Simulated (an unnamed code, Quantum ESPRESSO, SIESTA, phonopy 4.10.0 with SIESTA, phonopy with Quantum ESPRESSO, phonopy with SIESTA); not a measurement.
# Rb3TeBr (Pm-3m): zone-centre modes from displaced atoms, part 2 of 2

Is this structure of Rb3TeBr (Pm-3m) stable at the zone centre, and do the programs agree?

Quantum ESPRESSO 7.5; DFT LDA, scalar-relativistic, plane waves, JTH PAW pseudopotentials (first level; the others are named where they enter).

So far. Step 5 (From forces to phonons, Quantum ESPRESSO LDA (own cell)): The lowest optical mode at Γ is imaginary, 49i cm⁻¹. Step 6 (Displaced cells, SIESTA LDA TZP): The largest force components lie between 0.012 and 0.084 eV/Å.

The structure was built from a prototype and need not be the compound's stable phase.

**7. From forces to phonons, SIESTA LDA TZP**

Level of this step: DFT LDA, numerical atomic orbitals (TZP), PseudoDojo norm-conserving pseudopotentials converted to PSML (phonopy 4.10.0 with SIESTA).

The input, phonons.py:

```python
import numpy as np
import phonopy

ph = phonopy.load('phonopy_disp.yaml', produce_fc=False, is_nac=False)
f = np.load('forces.npy')
ph.forces = f - f.mean(axis=1, keepdims=True)
ph.produce_force_constants()
ph.symmetrize_force_constants()
ph.run_qpoints([[0, 0, 0]])
print('THz', np.round(ph.qpoints.frequencies[0], 3))
ph.set_irreps([0, 0, 0], degeneracy_tolerance=0.05)
ph.show_irreps()
```

Launch:

```bash
$ python phonons.py
```

What it wrote:

```text
THz [-1.834 -1.834 -1.834 -1.297 -1.297 -1.297 -0.    -0.     0.     1.476
  1.476  1.476  4.606  4.606  4.606]

-------------------------------
  Irreducible representations
-------------------------------
q-point: [0. 0. 0.]
Point group: m-3m
Point group at q-point: m-3m

Original rotation matrices:

     1         2         3         4         5         6
 --------  --------  --------  --------  --------  --------
  1  0  0  -1  0  0   0 -1  0   0  1  0  -1  0  0   1  0  0
  0  1  0   0 -1  0   1  0  0  -1  0  0   0 -1  0   0  1  0
  0  0  1   0  0 -1   0  0  1   0  0 -1   0  0  1   0  0 -1

     7         8         9        10        11        12
 --------  --------  --------  --------  --------  --------
  0  1  0   0 -1  0   1  0  0  -1  0  0   0 -1  0   0  1  0
 -1  0  0   1  0  0   0 -1  0   0  1  0  -1  0  0   1  0  0
  0  0  1   0  0 -1   0  0 -1   0  0  1   0  0 -1   0  0  1

    13        14        15        16        17        18
 --------  --------  --------  --------  --------  --------
 -1  0  0   1  0  0   0  1  0   0 -1  0   0  0  1   0  0 -1
  0  1  0   0 -1  0   1  0  0  -1  0  0   1  0  0  -1  0  0
  0  0 -1   0  0  1   0  0 -1   0  0  1   0  1  0   0 -1  0

    19        20        21        22        23        24
 --------  --------  --------  --------  --------  --------
  0  0  1   0  0 -1   0  0  1   0  0 -1   0  0  1   0  0 -1
  0 -1  0   0  1  0  -1  0  0   1  0  0   0  1  0   0 -1  0
  1  0  0  -1  0  0   0 -1  0   0  1  0  -1  0  0   1  0  0

    25        26        27        28        29        30
 --------  --------  --------  --------  --------  --------
  0  0 -1   0  0  1   0  0 -1   0  0  1   0  0 -1   0  0  1
  1  0  0  -1  0  0   0 -1  0   0  1  0  -1  0  0   1  0  0
  0 -1  0   0  1  0  -1  0  0   1  0  0   0  1  0   0 -1  0

    31        32        33        34        35        36
 --------  --------  --------  --------  --------  --------
  0  0 -1   0  0  1   0  1  0   0 -1  0   1  0  0  -1  0  0
[...]
37        38        39        40        41        42
 --------  --------  --------  --------  --------  --------
[...]
43        44        45        46        47        48
 --------  --------  --------  --------  --------  --------
[...]
Transformation matrix:

 1.000  0.000  0.000
 0.000  1.000  0.000
 0.000  0.000  1.000

Rotation matrices after transformation matrix:

     E         i        C4        S4       C4^2       sgh
 --------  --------  --------  --------  --------  --------
[...]
C4        S4       C4^2       sgh       C2        sgd
 --------  --------  --------  --------  --------  --------
[...]
C4^2       sgh       C2        sgd       C3        S6
 --------  --------  --------  --------  --------  --------
[...]
C2        sgd       C3        S6        C4        S4
 --------  --------  --------  --------  --------  --------
[...]
C3        S6        C2        sgd       C3        S6
 --------  --------  --------  --------  --------  --------
[...]
C4        S4        C3        S6        C4        S4
 --------  --------  --------  --------  --------  --------
[...]
0  1  0   0 -1  0   0  0  1   0  0 -1   0  0  1   0  0 -1
  1  0  0  -1  0  0   1  0  0  -1  0  0   0 -1  0   0  1  0

    C3        S6        C2        sgd       C3        S6
 --------  --------  --------  --------  --------  --------
  0 -1  0   0  1  0  -1  0  0   1  0  0   0 -1  0   0  1  0
  0  0  1   0  0 -1   0  0  1   0  0 -1   0  0 -1   0  0  1
 -1  0  0   1  0  0   0  1  0   0 -1  0   1  0  0  -1  0  0

    C2        sgd       C3        S6        C4        S4
 --------  --------  --------  --------  --------  --------
 -1  0  0   1  0  0   0  1  0   0 -1  0   1  0  0  -1  0  0
  0  0 -1   0  0  1   0  0 -1   0  0  1   0  0 -1   0  0  1
  0 -1  0   0  1  0  -1  0  0   1  0  0   0  1  0   0 -1  0

Character table:

  1 (  -1.834): T1u
    ( 3,   0.0) ( 3, 180.0) ( 1,   0.0) ( 1, 180.0) ( 1, 180.0) ( 1,   0.0)
    ( 1,   0.0) ( 1, 180.0) ( 1, 180.0) ( 1,   0.0) ( 1, 180.0) ( 1,   0.0)
    ( 1, 180.0) ( 1,   0.0) ( 1, 180.0) ( 1,   0.0) ( 0,   0.0) ( 0,   0.0)
    ( 1, 180.0) ( 1,   0.0) ( 0,   0.0) ( 0,   0.0) ( 1,   0.0) ( 1, 180.0)
    ( 0,   0.0) ( 0,   0.0) ( 1, 180.0) ( 1,   0.0) ( 0,   0.0) ( 0,   0.0)
    ( 1,   0.0) ( 1, 180.0) ( 0,   0.0) ( 0,   0.0) ( 1,   0.0) ( 1, 180.0)
    ( 0,   0.0) ( 0,   0.0) ( 1, 180.0) ( 1,   0.0) ( 0,   0.0) ( 0,   0.0)
    ( 1, 180.0) ( 1,   0.0) ( 0,   0.0) ( 0,   0.0) ( 1,   0.0) ( 1, 180.0)

  4 (  -1.297): T2u
    ( 3,   0.0) ( 3, 180.0) ( 1, 180.0) ( 1,   0.0) ( 1, 180.0) ( 1,   0.0)
    ( 1, 180.0) ( 1,   0.0) ( 1, 180.0) ( 1,   0.0) ( 1,   0.0) ( 1, 180.0)
    ( 1, 180.0) ( 1,   0.0) ( 1,   0.0) ( 1, 180.0) ( 0,   0.0) ( 0,   0.0)
    ( 1,   0.0) ( 1, 180.0) ( 0,   0.0) ( 0,   0.0) ( 1, 180.0) ( 1,   0.0)
    ( 0,   0.0) ( 0,   0.0) ( 1,   0.0) ( 1, 180.0) ( 0,   0.0) ( 0,   0.0)
    ( 1, 180.0) ( 1,   0.0) ( 0,   0.0) ( 0,   0.0) ( 1, 180.0) ( 1,   0.0)
    ( 0,   0.0) ( 0,   0.0) ( 1,   0.0) ( 1, 180.0) ( 0,   0.0) ( 0,   0.0)
    ( 1,   0.0) ( 1, 180.0) ( 0,   0.0) ( 0,   0.0) ( 1, 180.0) ( 1,   0.0)

  7 (  -0.000): T1u
[...]
10 (   1.476): T1u
[...]
13 (   4.606): T1u
    ( 3,   0.0) ( 3, 180.0) ( 1,   0.0) ( 1, 180.0) ( 1, 180.0) ( 1,   0.0)
    ( 1,   0.0) ( 1, 180.0) ( 1, 180.0) ( 1,   0.0) ( 1, 180.0) ( 1,   0.0)
    ( 1, 180.0) ( 1,   0.0) ( 1, 180.0) ( 1,   0.0) ( 0,   0.0) ( 0,   0.0)
    ( 1, 180.0) ( 1,   0.0) ( 0,   0.0) ( 0,   0.0) ( 1,   0.0) ( 1, 180.0)
    ( 0,   0.0) ( 0,   0.0) ( 1, 180.0) ( 1,   0.0) ( 0,   0.0) ( 0,   0.0)
    ( 1,   0.0) ( 1, 180.0) ( 0,   0.0) ( 0,   0.0) ( 1,   0.0) ( 1, 180.0)
    ( 0,   0.0) ( 0,   0.0) ( 1, 180.0) ( 1,   0.0) ( 0,   0.0) ( 0,   0.0)
    ( 1, 180.0) ( 1,   0.0) ( 0,   0.0) ( 0,   0.0) ( 1,   0.0) ( 1, 180.0)
```

Worked out from the results:

```yaml
highest_optical_zone_centre_mode_no_lo_to_term: 153.6 cm⁻¹
lowest_optical_zone_centre_mode: -61.16 cm⁻¹
```

No LO-TO term; unit eigenvectors of the mass-weighted matrix. The modes at Γ (shares of kinetic energy by element, %) (negative means imaginary):

```csv
mode,frequency (cm⁻¹),symmetry,Br %,Te %,Rb %
1,-61.2,T1u,66,0,34
2,-61.2,T1u,66,0,34
3,-61.2,T1u,66,0,34
4,-43.3,T2u,0,0,100
5,-43.3,T2u,0,0,100
6,-43.3,T2u,0,0,100
7,0.0,T1u,17,28,55
8,0.0,T1u,17,28,55
9,0.0,T1u,17,28,55
10,49.2,T1u,16,38,45
11,49.2,T1u,16,38,45
12,49.2,T1u,16,38,45
13,153.6,T1u,0,34,66
14,153.6,T1u,0,34,66
15,153.6,T1u,0,34,66
```

The highest optical mode goes from 140 cm⁻¹ in the first level to 154 cm⁻¹ in the same cell.

**8. Side by side: Quantum ESPRESSO LDA JTH PAW 40 (own cell) and SIESTA LDA TZP**

Both runs label their modes, so like is set beside like.

Worked out from the results:

```
root-mean-square difference : 11.6 cm⁻¹
largest difference          : 13.23 cm⁻¹
```

Optical modes, paired by symmetry label. Frequencies side by side, by row:

```csv
q (reciprocal lattice),mode,Quantum ESPRESSO LDA JTH PAW 40 (own cell) (cm⁻¹),SIESTA LDA TZP (cm⁻¹)
0 0 0,1,-49.43,-61.16
0 0 0,2,-49.43,-61.16
0 0 0,3,-49.43,-61.16
0 0 0,4,-30.8,-43.27
0 0 0,5,-30.8,-43.27
0 0 0,6,-30.8,-43.27
0 0 0,10,40.83,49.22
0 0 0,11,40.83,49.22
0 0 0,12,40.83,49.22
0 0 0,13,140.4,153.6
0 0 0,14,140.4,153.6
0 0 0,15,140.4,153.6
```

The largest difference on the solved modes is 13.2 cm⁻¹, 9.4 % of the first level's highest frequency, on a mode that goes from 140 to 154 cm⁻¹.

**9. The ladder**

Results are set side by side.

Optical modes at the zone centre, no LO-TO term. Levels:

```csv
level,volume (Å³/atom),highest (cm⁻¹),median (cm⁻¹),lowest optical (cm⁻¹),imaginary modes
Quantum ESPRESSO LDA JTH PAW 40 (own cell),59.73,140.4,5,-49.4,6
SIESTA LDA TZP,59.73,153.6,3,-61.2,6
```

The highest mode spans 140.4 to 153.6 cm⁻¹ over the rows.

**10. Summary of results**

- space group after relaxation: Pm-3m
- highest and lowest optical mode, Quantum ESPRESSO LDA JTH PAW 40 (own cell): 140 and -49 cm⁻¹
- highest and lowest optical mode, SIESTA LDA TZP: 154 and -61 cm⁻¹
- highest optical zone-centre mode (no LO-TO term) (first level): 140.4 cm⁻¹

In words: With Quantum ESPRESSO LDA the optical modes of Rb3TeBr at the zone centre run from 49i to 140 cm⁻¹, so the structure is a saddle point at this level. Without the LO-TO term the highest polar mode is the transverse one. In the first level's cell, SIESTA LDA TZP misses Quantum ESPRESSO LDA JTH PAW 40 by 8.3 % of its highest frequency (root mean square). Imaginary modes count as negative numbers here; near zero a small change of the force constants moves a frequency far, so these shares overstate differences in soft modes and another measure could rank the levels otherwise. Every level has imaginary modes at the zone centre, so this structure is a saddle point. No LO-TO term was added to the displaced-cell results, so polar modes near Γ lack their splitting. These are harmonic frequencies at zero temperature: anharmonic shifts and linewidths and thermal expansion are left out. Spin-orbit coupling is left out, which can matter for the heavy elements here. The unnamed code's run uses PAW files made for PBE under another functional. The structure is a hypothetical one, built on a prototype.

Wall times in the study that this comes from, which may hold more runs than are used here (LDA, Rb3TeBr, 5 atoms, k-mesh 4×4×4), all on 4 threads of Arm Neoverse V2, shared host:

| program | run | cutoff | basis | supercell | wall time |
| --- | --- | --- | --- | --- | --- |
| unnamed code | SCF | 420 eV | – | – | 1.6 s |

[Host names and launcher messages were left out of these logs when they were recorded.]

[Logs are printed without paths, hosts, clocks, repeated set-up lines and the standing remarks that a program may print on its own settings, such as how far it seeks lower states.]

[Hosts, paths, dates, database ids (printed as entryN), source tags and the programs' standing remarks are cut or masked in the printed files.]
